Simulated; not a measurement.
Computed results, one entry a study.

```cif
data_gebi
_symmetry_space_group_name_H-M 'I4mm'
_symmetry_Int_Tables_number 107
_cell_length_a 4.0972
_cell_length_b 4.0972
_cell_length_c 6.6733
_cell_angle_alpha 90.000
_cell_angle_beta 90.000
_cell_angle_gamma 90.000
_cell_volume 112.03
loop_
_atom_site_label
_atom_site_type_symbol
_atom_site_symmetry_multiplicity
_atom_site_Wyckoff_symbol
_atom_site_fract_x
_atom_site_fract_y
_atom_site_fract_z
_atom_site_occupancy
Ge1 Ge 2 a 0.50000 0.50000 0.49793 1
Bi1 Bi 2 a 0.00000 0.00000 0.41607 1
_calc_subject 'GeBi (built on the sites of a database entry of GeAs): relaxing the cell for a phonon run'
_calc_method 'DFT r2SCAN, scalar-relativistic, plane waves, PAW'
_calc_program 'unnamed code'
_calc_settings_of_one_run 'cutoff 500 eV, 16×16×16 k-mesh, Methfessel-Paxton occupations, smearing width 0.2 eV'
_calc_cost '4 runs, 51 s in all on 8 threads of Intel Xeon Platinum 8559C (Emerald Rapids), shared host (the runs of this entry)'
_calc_notes 'The structure was built from a prototype and need not be the compound’s stable phase. The runs are without spin polarisation, although the cell has an odd electron count. Spin-orbit coupling is left out, which can matter for the heavy elements here. The starting cell was built on a prototype and not taken from a measurement, so the phase need not exist.'
_calc_space_group_after_relaxation_within_0p01_a 'I4mm'
_calc_lattice_constant_a '4.097 Å'
_calc_lattice_constant_b '4.097 Å'
_calc_lattice_constant_c '6.673 Å'
_calc_volume_per_atom '28.0 Å³'
```

[Logs are printed without paths, hosts, clocks, repeated set-up lines and the standing remarks that a program may print on its own settings, such as how far it seeks lower states.]

[Hosts, paths, dates, database ids (printed as entryN), source tags and the programs' standing remarks are cut or masked in the printed files.]
